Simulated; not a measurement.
# Sc(0001) + 4 layers Zr(0001) / 4.0 Å vacuum / Sc(0001) under bias

What do a few layers of another metal do to the tunnel current? Case: Sc(0001) + 4 layers Zr(0001) / 4.0 Å vacuum / Sc(0001).

Program: an electronic-structure code. Level of theory: plane-wave DFT, PBE, PAW files; density and current solved under bias between two reservoirs (Landauer), atoms on ideal sites; PAW set soft_1. Results are calculated unless marked as measured.

## (1) Set-up

The cell holds 24 atoms: 20 Sc and 4 Zr. Its edges and angles: a = 3.309 Å, b = 3.309 Å, c = 75.323 Å, α = 90.0°, β = 90.0°, γ = 120.0°. It derives from Sc and Zr. Regions: left lead, 14 atoms (10 Sc and 4 Zr); right lead, 10 atoms (10 Sc). Vacuum lies along c.

## (2) Current against voltage

The density is solved on a 7×7 mesh with one point along the slab's normal, since vacuum closes the cell; the transmission takes a finer 20×20 mesh, because tunnelling weighs small parts of the zone. The current is taken at 300 K, and the energy step of 0.036 eV resolves that Fermi function; the density is filled with the wider smearing of 0.1 eV, which the coarser mesh needs. The outer part of each lead acts as a reservoir. Both signs of the bias are run because the two electrodes differ.

The input, input.yaml:

```yaml
crystal:
  lattice:
    - [3.3088, 0.0, 0.0]
    - [-1.6544, 2.865504856, 0.0]
    - [0.0, 0.0, 75.3229710622]
  atoms:
    - { symbol: Sc, position: [0.3333333333, 0.6666666667, 0.0929331371] }
    - { symbol: Sc, position: [0.6666666667, 0.3333333333, 0.127902549] }
    - { symbol: Sc, position: [0.3333333333, 0.6666666667, 0.1628719609] }
    - { symbol: Sc, position: [0.6666666667, 0.3333333333, 0.1978413728] }
    - { symbol: Sc, position: [0.3333333333, 0.6666666667, 0.2328107847] }
    - { symbol: Sc, position: [0.6666666667, 0.3333333333, 0.2677801966] }
    - { symbol: Sc, position: [0.3333333333, 0.6666666667, 0.3027496085] }
    - { symbol: Sc, position: [0.6666666667, 0.3333333333, 0.3377190204] }
    - { symbol: Sc, position: [0.3333333333, 0.6666666667, 0.3726884323] }
    - { symbol: Sc, position: [0.6666666667, 0.3333333333, 0.4076578442] }
    - { symbol: Zr, position: [0.3333333333, 0.6666666667, 0.4414418295] }
    - { symbol: Zr, position: [0.6666666667, 0.3333333333, 0.4740403884] }
    - { symbol: Zr, position: [0.3333333333, 0.6666666667, 0.5066389472] }
    - { symbol: Zr, position: [0.6666666667, 0.3333333333, 0.539237506] }
    - { symbol: Sc, position: [0.6666666667, 0.3333333333, 0.5923421558] }
    - { symbol: Sc, position: [0.3333333333, 0.6666666667, 0.6273115677] }
    - { symbol: Sc, position: [0.6666666667, 0.3333333333, 0.6622809796] }
    - { symbol: Sc, position: [0.3333333333, 0.6666666667, 0.6972503915] }
    - { symbol: Sc, position: [0.6666666667, 0.3333333333, 0.7322198034] }
    - { symbol: Sc, position: [0.3333333333, 0.6666666667, 0.7671892153] }
    - { symbol: Sc, position: [0.6666666667, 0.3333333333, 0.8021586272] }
    - { symbol: Sc, position: [0.3333333333, 0.6666666667, 0.8371280391] }
    - { symbol: Sc, position: [0.6666666667, 0.3333333333, 0.872097451] }
    - { symbol: Sc, position: [0.3333333333, 0.6666666667, 0.9070668629] }
kpoints:
  mp_grid: { grid: [7, 7, 1] }
hamiltonian:
  xc: pbe
  pseudopotentials: { kind: paw, paw: { folder: soft_1 } }
scf:
  occupations: { method: fermi_dirac, width: 0.1 }
  max_iter: 80
output:
  current_voltage:
    leads: [[4, 6], [18, 20]]
    bias: [0.5, -0.5, 1.0, -1.0]
    kmesh: [20, 20]
    de: 0.036
    electrode_ends: [13, 14]
  write_potential: true
  write_density: true
  volumetric_format: npy
  elf: true
```

Started as:

```console
$ dft run input.yaml --threads 4 --pin off --max-ram 15360MiB --backend cpu --events-out ev --progress --plain --runs-dir out
```

Numbers of over 12 decimals in the logs are rounded to 6 here.

The log of the run:

```text
Engine: dft, aarch64-unknown-linux-gnu
Pseudopotentials: kind: paw
Pseudopotential: Sc, paw, valence charge 11, recommended cutoff 420 eV (normal), soft_1/Sc.paw
Pseudopotential: Zr, paw, valence charge 12, recommended cutoff 420 eV (normal), soft_1/Zr.paw
Functional definition: PBE
  parameter kappa = 0.804
  parameter beta = 0.066725
  exchange = pbe_x(kappa = kappa, mu = beta*pi^2/3)
  correlation = pbe_c(beta = beta)
Crystal: 24 atoms, lattice volume = 714.166 Å³
Basis set: ecut = 420 eV, 14195 PW (Γ)
Bands: 161, of which v1, the nominal top of the filled ones, is band 134 counted from 1 (133 counted from 0)
Symmetry: 6 space group operations
Space group: P3m1 (ITA 156), of the structure as read, at distance tolerance 8.9e-5 Å
k-points: 8 of 49 (time reversal used)
Non-local potential: Sc, projectors of the file, l = 0: 3, l = 1: 2, l = 2: 3, l = 3: 1
Non-local potential: Zr, projectors of the file, l = 0: 3, l = 1: 2, l = 2: 2, l = 3: 1
PAW form: soft (Blöchl's): semilocal exchange-correlation on the pseudo side does not see the compensation charge
PAW one-centre angular grid: Sc, 590 points (default); XC on 64 Gauss nodes
PAW one-centre angular grid: Zr, 590 points (default); XC on 64 Gauss nodes
Initial density: superposition of atomic densities (neutral atoms: chi_scale 0, normalization atom)
Initial wavefunctions: pseudopotential atomic-orbital guess
Functional: x = pbe(κ = 0.804, μ = 0.219515), c = pbe(β = 0.066725)
SCF iter   1: F=—  HF=-59456.288645 eV  |F-HF|=—  |Δ(HF+E_count)|=         —  Δρ=3.37e-2  dr2=8.71e2  ethr=3.10e-3  ⟨swp⟩=10.5  Hψ=6302  notcnv=0
preconditioner: auto → LDOS  [metal: Δε(μ)=0.018 eV  Ē_g=2.322 eV  σ=0.100 eV  W_gap=0.05  n_scr=156 (ndim 8)  ℏωp=12.1 eV  f_vac=0.133  D(μ)=41.03/eV (n_scr^D=418)  β→1.0]
SCF iter   2: F=—  HF=-59462.521738 eV  |F-HF|=—  |Δ(HF+E_count)|=    6.23e0  Δρ=5.12e-2  dr2=3.58e3  ethr=3.10e-3  ⟨swp⟩=16.1  Hψ=12369  notcnv=0  defer=2  recentre
SCF iter   3: F=—  HF=-59452.000251 eV  |F-HF|=—  |Δ(HF+E_count)|=    1.05e1  Δρ=2.04e-2  dr2=2.81e2  ethr=3.10e-3  ⟨swp⟩=12.4  Hψ=5807  notcnv=0  defer=2
SCF iter   4: F=—  HF=-59450.045661 eV  |F-HF|=—  |Δ(HF+E_count)|=    1.95e0  Δρ=4.36e-3  dr2=4.48e0  ethr=3.10e-3  ⟨swp⟩=9.2  Hψ=3688  notcnv=0  defer=3
SCF iter   5: F=—  HF=-59449.919554 eV  |F-HF|=—  |Δ(HF+E_count)|=   1.26e-1  Δρ=2.75e-3  dr2=1.18e0  ethr=1.67e-3  ⟨swp⟩=4.2  Hψ=1779  notcnv=0  defer=2
SCF iter   6: F=—  HF=-59449.974841 eV  |F-HF|=—  |Δ(HF+E_count)|=   5.53e-2  Δρ=2.53e-3  dr2=4.44e0  ethr=4.42e-4  ⟨swp⟩=3.4  Hψ=1706  notcnv=0  recentre
SCF iter   7: F=—  HF=-59449.919588 eV  |F-HF|=—  |Δ(HF+E_count)|=   5.53e-2  Δρ=7.22e-4  dr2=2.95e-1  ethr=4.42e-4  ⟨swp⟩=1.9  Hψ=1442  notcnv=0
SCF iter   8: F=—  HF=-59449.889404 eV  |F-HF|=—  |Δ(HF+E_count)|=   3.02e-2  Δρ=3.16e-4  dr2=2.54e-2  ethr=1.10e-4  ⟨swp⟩=3.1  Hψ=1572  notcnv=0
SCF iter   9: F=—  HF=-59449.887634 eV  |F-HF|=—  |Δ(HF+E_count)|=   1.77e-3  Δρ=1.89e-4  dr2=1.01e-2  ethr=9.47e-6  ⟨swp⟩=5.8  Hψ=2456  notcnv=0  defer=1
SCF iter  10: F=—  HF=-59449.887954 eV  |F-HF|=—  |Δ(HF+E_count)|=   3.20e-4  Δρ=6.19e-5  dr2=3.96e-4  ethr=3.76e-6  ⟨swp⟩=2.0  Hψ=1684  notcnv=0
SCF iter  11: F=—  HF=-59449.888014 eV  |F-HF|=—  |Δ(HF+E_count)|=   6.04e-5  Δρ=1.80e-5  dr2=8.81e-6  ethr=1.48e-7  ⟨swp⟩=9.6  Hψ=2717  notcnv=1
SCF iter  12: F=—  HF=-59449.888011 eV  |F-HF|=—  |Δ(HF+E_count)|=   3.14e-6  Δρ=7.74e-6  dr2=2.24e-5  ethr=3.29e-9  ⟨swp⟩=10.9  Hψ=3050  notcnv=2
SCF iter  13: F=—  HF=-59449.888011 eV  |F-HF|=—  |Δ(HF+E_count)|=   4.14e-7  Δρ=2.68e-6  dr2=3.76e-6  ethr=3.29e-9  ⟨swp⟩=7.1  Hψ=1608  notcnv=2
SCF iter  14: F=—  HF=-59449.888010 eV  |F-HF|=—  |Δ(HF+E_count)|=   1.00e-6  Δρ=1.31e-6  dr2=2.27e-7  ethr=1.40e-9  ⟨swp⟩=29.0  Hψ=2575  notcnv=0
SCF iter  15: F=-59449.888010 eV  HF=-59449.888010 eV  |F-HF|=1.08e-9  |Δ(HF+E_count)|=   3.73e-7  Δρ=4.11e-7  dr2=3.30e-9  ethr=3.73e-11  ⟨swp⟩=27.2  Hψ=5349  notcnv=0
SCF 1 converged in 15 iterations: F = -59449.888010 eV  dr2 = 3.30e-9
  greatest PAW one-centre occupation: 0.998 electrons in one spin orbital (limit 2), on the Sc atom at site 9 (counted from 0), in its partial waves of l = 0
bias +0 V, iteration  1: dr2 2.39e-3 eV, mean Fermi level 7.5465 eV
bias +0 V, iteration  2: dr2 6.95e-4 eV, mean Fermi level 7.5479 eV
bias +0 V, iteration  3: dr2 1.24e-4 eV, mean Fermi level 7.5476 eV
bias +0 V, iteration  4: dr2 4.61e-5 eV, mean Fermi level 7.5479 eV
bias +0 V, iteration  5: dr2 4.03e-6 eV, mean Fermi level 7.5480 eV
bias +0 V, iteration  6: dr2 1.32e-7 eV, mean Fermi level 7.5481 eV
bias +0 V, iteration  7: dr2 1.59e-8 eV, mean Fermi level 7.5481 eV
bias +0.5 V, iteration  1: dr2 2.04e3 eV, mean Fermi level 7.5306 eV
bias +0.5 V, iteration  2: dr2 1.35e2 eV, mean Fermi level 7.5115 eV
bias +0.5 V, iteration  3: dr2 6.84e0 eV, mean Fermi level 7.5175 eV
bias +0.5 V, iteration  4: dr2 6.71e-2 eV, mean Fermi level 7.5150 eV
bias +0.5 V, iteration  5: dr2 1.04e-2 eV, mean Fermi level 7.5162 eV
bias +0.5 V, iteration  6: dr2 5.30e-3 eV, mean Fermi level 7.5162 eV
bias +0.5 V, iteration  7: dr2 4.15e-4 eV, mean Fermi level 7.5163 eV
bias +0.5 V, iteration  8: dr2 1.91e-5 eV, mean Fermi level 7.5164 eV
bias +0.5 V, iteration  9: dr2 1.46e-6 eV, mean Fermi level 7.5164 eV
bias +0.5 V, iteration 10: dr2 2.67e-7 eV, mean Fermi level 7.5164 eV
bias +0.5 V, iteration 11: dr2 4.11e-8 eV, mean Fermi level 7.5164 eV
bias -0.5 V, iteration  1: dr2 7.57e-1 eV, mean Fermi level 7.5777 eV
bias -0.5 V, iteration  2: dr2 6.09e-2 eV, mean Fermi level 7.5782 eV
bias -0.5 V, iteration  3: dr2 1.42e-3 eV, mean Fermi level 7.5781 eV
bias -0.5 V, iteration  4: dr2 1.01e-4 eV, mean Fermi level 7.5781 eV
bias -0.5 V, iteration  5: dr2 1.59e-5 eV, mean Fermi level 7.5780 eV
bias -0.5 V, iteration  6: dr2 2.47e-6 eV, mean Fermi level 7.5780 eV
[...]
bias -1 V, iteration  5: dr2 7.80e-3 eV, mean Fermi level 7.6093 eV
bias -1 V, iteration  6: dr2 1.20e-3 eV, mean Fermi level 7.6076 eV
bias -1 V, iteration  7: dr2 1.22e-4 eV, mean Fermi level 7.6080 eV
bias -1 V, iteration  8: dr2 7.93e-6 eV, mean Fermi level 7.6081 eV
bias -1 V, iteration  9: dr2 1.70e-6 eV, mean Fermi level 7.6081 eV
bias -1 V, iteration 10: dr2 1.99e-6 eV, mean Fermi level 7.6081 eV
bias -1 V, iteration 11: dr2 8.61e-7 eV, mean Fermi level 7.6081 eV
bias -1 V, iteration 12: dr2 3.60e-8 eV, mean Fermi level 7.6081 eV
transmission: 222 of 2200 steps passed
transmission: 446 of 2200 steps passed
[...]
transmission: 2200 of 2200 steps passed
WARN: The output density's exchange-correlation potential varies sharply where the density is thin. Do not read a vacuum level from v_tot or v_xc, or from such a field of the output density. On a cell that repeats whose density bears no net charge and no dipole along the vacuum's axis use v_es (v_loc + v_h of the components); under efield.dipole_correction with no amplitude use v_es + v_field, which holds any externa [...]
SCF converged after 15 iterations
Free energy (F): -59449.888010 eV
Harris-Foulkes:  -59449.888010 eV  (|F-HF|=1.08e-9)
Internal energy: -59448.382425 eV  (E = F + TS)
E sigma→0 (E₀):  -59449.135218 eV
Entropy (-TS):   -1.505585 eV (-62.733 meV/atom)
Fermi energy:    7.546828 eV
--- Per-component energies (eV) ---
  E_band       = -4460.714624
  E_kinetic    = 5373.931533
  E_local      = -224309.648230  (includes V_loc(G=0)·N_el)
  E_nonlocal   = 3169.837193
  E_hartree    = 108981.109464
  E_xc         = -2314.079685
  E_vxc        = -2812.466621  (∫ρ·V_xc dr)
  E_paw        = -31674.914913  (= ΣΔE_a)
  E_vpaw       = -3844.606631  (= ΣTr[D̂ρ^β])
  E_aug_tail   = 0.000768  (compensation charges beyond the density's cutoff)
  E_ewald      = 81325.381446
  E_smearing   = -1.505585  (= −TS)
  E_closure    = 0.000000  (closes the sum)
  Σ components = -59449.888010   (vs F -59449.888010, Δ=0.00e0)
--- Band table (eV; the first three rows and the last of 8) ---
  k-point 0: bands = [... 130 lower, 8.1392, 8.1392, 8.1505, 8.1505, 8.2289, 8.2615, 8.3461, 8.4520, ... 23 higher]
  k-point 1: bands = [... 130 lower, 7.8014, 7.8730, 7.9110, 8.0368, 8.0767, 8.1938, 8.3225, 8.3350, ... 23 higher]
  k-point 2: bands = [... 130 lower, 7.4597, 7.5833, 7.6016, 7.7235, 7.7650, 7.8492, 7.8595, 7.8632, ... 23 higher]
  k-point 7: bands = [... 130 lower, 7.2247, 7.2769, 7.3127, 7.3228, 7.3451, 7.4044, 7.4323, 7.4493, ... 23 higher]
--- Current–voltage curve ---
  leads      : [4, 6] from 7.00 to 30.71 and [18, 20] from 44.62 to 68.32 Å, reservoirs outside 22.09 and 53.24
  electrodes : end at 40.62 and 44.62 Å
  density    : 439 bands, filled at a thermal energy of 1.000e-1 eV; current at 300 K
  bias (V)   current (A)   every other point   every other energy   edges, levels   drop (V)   electrons moved   misfit (meV)   iterations
        +0      0.0000e0            0.0000e0             0.0000e0        0.0000e0     +0.000            0.00e0           41.4   7
      +0.5     2.6170e-6           3.1162e-6            2.6040e-6       3.2399e-7     +0.455          -4.43e-3           60.5   11
      -0.5    -2.3197e-6          -2.3707e-6           -2.3070e-6       1.8911e-8     -0.459           8.59e-4           28.0   8
        +1     5.2661e-6           5.4819e-6            5.2565e-6       4.3511e-7     +0.889          -6.92e-3           88.5   11
        -1    -4.2806e-6          -3.5045e-6           -4.2656e-6       1.1214e-7     -0.913          -1.79e-3           52.1   12
  At 0 V the conductance is 1.3819e-5 S, 1.4575e14 S/m².
```

Wall time 37 min (4 threads of Arm Neoverse V1, shared host); peak memory 6.9 GiB; 2.3 h of CPU time.

Reading the cycles: dr2 is the Hartree energy of the density residual (eV), the measure of convergence; HF is the Harris–Foulkes estimate of the energy, which meets the free energy F at convergence.

This step gave:

| Property | Result |
| --- | --- |
| free energy | -59449.8880 eV |
| energy at zero smearing | -59449.1352 eV |
| Fermi energy | 7.547 eV |
| conductance at 0 V | 1.46e14 S/m² |
| conductance at 0 V per cell | 0.1784 G₀ |
| current at 0.5 V | 2.62e-6 A |
| voltage drop at 0.5 V | 0.4550 V |
| current at -0.5 V | -2.32e-6 A |
| voltage drop at -0.5 V | -0.4588 V |
| current at 1 V | 5.27e-6 A |
| voltage drop at 1 V | 0.8893 V |
| current at -1 V | -4.28e-6 A |
| voltage drop at -1 V | -0.9128 V |
| cell area | 9.481 Å² |
| I/V at the lowest positive bias, per cell | 0.06755 G₀ |

Cell area 9.481 Å². Table of current through one cell, I by bias:

```tsv
bias (V)	current through one cell, I (μA)
-1.000	-4.28
-0.500	-2.32
0.000	0
0.500	2.62
1.000	5.27
```

Curves for up to five of the biases; the window between the two Fermi levels is ±V/2. The transmission per spin, zone mean by energy, zero at the mean Fermi level; read off at these points:

```tsv
energy (eV)	0 V	0.5 V	-0.5 V	1 V	-1 V
-0.792	-	-	-	0.107	0.145
-0.684	-	-	-	0.145	0.217
-0.576	-	-	-	0.208	0.252
-0.468	-	0.153	0.162	0.102	0.183
-0.324	-	0.194	0.117	0.156	0.0629
-0.216	0.149	0.110	0.140	0.0955	0.0171
-0.108	0.165	0.118	0.0946	0.00332	0.0135
0.000	0.202	0.0401	0.00602	0.00497	0.0163
0.108	0.0772	0.0539	0.0211	0.0290	0.0294
0.216	0.0403	0.0231	0.0612	0.0640	0.0366
0.324	-	0.0496	0.0730	0.0328	0.0527
0.468	-	0.0661	0.0155	0.0464	0.0530
0.576	-	-	-	0.150	0.190
0.684	-	-	-	0.182	0.128
0.792	-	-	-	0.142	0.0535
```

The open channels of the leads at 0 V, zone mean by energy, zero at the Fermi level:

```tsv
energy (eV)	channels left	channels right
-0.288	1.05	1.05
-0.252	1.09	1.09
-0.216	1.12	1.12
-0.180	1.25	1.25
-0.144	1.27	1.27
-0.108	1.32	1.32
-0.072	1.33	1.33
-0.036	1.44	1.44
0.000	1.44	1.44
0.036	1.47	1.47
0.072	1.36	1.36
0.108	1.32	1.32
0.144	1.23	1.2
0.180	0.78	0.78
0.216	0.63	0.63
0.252	0.645	0.645
0.288	0.63	0.63
```

The Hartree potential energy less that at 0 V, planar mean (0.5 V) oscillates, so the rows of the table below give means over windows of 5 Å about each position, cut where the curve ends. Its maxima inside the range that stand out by 2 % of the span (Å: eV): 5.6: 0.230, 34.5: 0.183, 36.7: 0.170, 43.2: 0.124, 48.1: -0.229. Its minima: 32.4: 0.160, 35.7: 0.153, 41.7: 0.0298, 47.0: -0.251, 69.9: -0.294.

Table of Hartree potential energy less that at 0 V, planar mean by z; means over each step:

```tsv
z (Å)	0.5 V (eV)	-0.5 V (eV)	1 V (eV)	-1 V (eV)
0	0.0392	-0.0416	0.0880	-0.0804
5	0.199	-0.201	0.405	-0.400
10	0.219	-0.220	0.445	-0.440
15	0.216	-0.218	0.438	-0.437
20	0.206	-0.212	0.412	-0.426
25	0.199	-0.209	0.393	-0.421
30	0.187	-0.197	0.356	-0.389
35	0.168	-0.164	0.275	-0.287
40	0.103	-0.0850	0.174	-0.161
45	-0.120	0.147	-0.208	0.253
50	-0.244	0.239	-0.469	0.465
55	-0.261	0.257	-0.512	0.512
60	-0.277	0.276	-0.546	0.551
65	-0.282	0.280	-0.556	0.561
70	-0.269	0.267	-0.529	0.534
75	-0.117	0.114	-0.224	0.231
```

ELF in the ca plane at fractional y = 0.333, with atoms of Sc and Zr within 0.2 Å of it. It is the smooth field of the valence electrons, not physical close to the nuclei.

Values, 5 rows by 16 columns, each cell a mean:
```
0.23 0.51 0.24 0.37 0.30 0.26 0.45 0.31 0.34 0.32 0.28 0.57 0.43 0.31 0.33 0.30
0.33 0.39 0.37 0.62 0.67 0.30 0.44 0.45 0.52 0.68 0.42 0.56 0.58 0.49 0.70 0.45
0.23 0.53 0.24 0.38 0.32 0.26 0.46 0.32 0.35 0.34 0.28 0.59 0.44 0.32 0.35 0.30
0.36 0.18 0.35 0.17 0.16 0.34 0.21 0.28 0.23 0.29 0.25 0.24 0.28 0.22 0.28 0.27
0.38 0.18 0.36 0.16 0.15 0.35 0.21 0.29 0.22 0.29 0.25 0.23 0.28 0.22 0.27 0.28
```
Columns run along c (16.0 Å, from fractional 0.32 to 0.53 of the cell), rows up along a (3.3 Å). Atoms in or near the plane, at fractional coordinates: Sc at (0.34, 0.67), Sc at (0.41, 0.67), Zr at (0.47, 0.67).

Electrostatic potential energy in the ca plane at fractional y = 0.333, with atoms of Sc and Zr within 0.2 Å of it. With pseudopotentials it is smooth inside the atoms' cores, unlike the true potential.

Ten even steps from '0' (-48 eV) to '9' (10 eV), each cell a mean:
```
99865789999999998756799999999975457999989998
98521379999999997312589999999841004899999997
97300158999999986100379999999730002799999996
98410268999999996200479999999830003799999996
98643579999999998534689999999863126899999998
99887899998889999878899988899987678999888999
99999999998789999999999976789999999998767899
99999999998788999999999876689999999998667899
99998999998889999989999987789998889998778999
```
Columns run along c (16.0 Å, from fractional 0.32 to 0.53 of the cell; values clipped at the 3rd and 97th percentile), rows up along a (3.3 Å). Atoms in or near the plane, at fractional coordinates: Sc at (0.34, 0.67), Sc at (0.41, 0.67), Zr at (0.47, 0.67).

Valence density in the ca plane at fractional y = 0.333, with atoms of Sc and Zr within 0.2 Å of it. It is the smooth field of the valence electrons, not physical close to the nuclei.

Values in e/Å³, 5 rows by 16 columns, each cell a mean:
```
0.2 2.1 0.4 0.1 0.1 0.1 1.7 0.9 0.2 0.2 0.2 1.7 1.1 0.2 0.2 0.3
0.6 6.7 1.1 0.1 0.1 0.2 5.3 2.8 0.2 0.2 0.3 3.4 2.3 0.2 0.2 0.4
0.3 2.3 0.4 0.1 0.1 0.1 1.8 1.0 0.2 0.2 0.2 1.8 1.1 0.2 0.2 0.3
0.1 0.2 0.1 0.2 0.2 0.1 0.1 0.1 0.2 0.5 0.2 0.2 0.2 0.2 0.4 0.2
0.1 0.1 0.1 0.2 0.2 0.1 0.1 0.1 0.2 0.5 0.2 0.2 0.2 0.2 0.4 0.2
```
Columns run along c (16.0 Å, from fractional 0.32 to 0.53 of the cell), rows up along a (3.3 Å). Atoms in or near the plane, at fractional coordinates: Sc at (0.34, 0.67), Sc at (0.41, 0.67), Zr at (0.47, 0.67).

The biased cycles converged, and the potential of a lead differs from one period to the next by at most 88 meV, more than the few hundredths of an eV wanted.

By hand: at 1 V the transmission averages 0.0662 per spin between −V/2 and V/2, so I ≈ G0 T V = 7.748×10⁻⁵ S × 0.0662 × 1 V = 5.1e-6 A, against 5.3e-6 A from the program's sum.

## (3) Differences of the sweep

This step: plane-wave DFT, PBE, PAW files; density and current solved under bias between two reservoirs (Landauer), differences of the sweep; PAW set soft_1.

Table of dI/dV by differences by bias:

```tsv
bias (V)	dI/dV by differences (G0 a cell)
-0.750	0.0506
-0.250	0.0599
0.250	0.0676
0.750	0.0684
```

Rectification, by row:

```tsv
|V| (V)	I(+V) / |I(-V)|
0.5	1.128
1	1.23
```

## (4) Summary of results

| Quantity | Value |
| --- | --- |
| conductance at 0 V | 1.5e14 S/m² |
| current density at -1 V | -4.51e13 A/m² |
| current density at -0.5 V | -2.45e13 A/m² |
| current density at 0.5 V | 2.76e13 A/m² |
| current density at 1 V | 5.55e13 A/m² |
| voltage drop at 1 V | 0.889 V |

What this shows: The junction passes 5.6e13 A/m² at 1 V and has a conductance of 1.5e14 S/m² at 0 V. With 0.18 G0 per surface cell the junction lies between tunnelling and contact. 88.9 % of the bias falls between the cuts in the two leads at 1 V, the rest at the reservoirs. From 0.5 to 1 V in size, I/V changes by a factor of 1.0 on the positive branch (near linear) and 0.92 on the negative one (near linear). The conductance at 0 V is 2.6 times I/V at 0.5 V: the 0 V transmission averaged over ±0.25 eV is 0.13; the step from there to 0.068 is the change of the transmission under bias. At ±1 V the current is 1.2 times larger when the lower lead has the higher Fermi level, and the half mesh gives the same sense (1.6). The leads' potential fails to repeat by up to 88 meV, more than the few hundredths of an eV wanted. On every other k-point the current differs by up to 19 % (at 0.5 V), so the mesh isn't converged. Zr(0001) is stretched by 2.4 % in plane to fit Sc(0001), at its own atomic volume.

[Logs are printed without paths, hosts, clocks, repeated set-up lines and the standing remarks that a program may print on its own settings, such as how far it seeks lower states.]

[Hosts, paths, dates, database ids (printed as entryN), source tags and the programs' standing remarks are cut or masked in the printed files.]
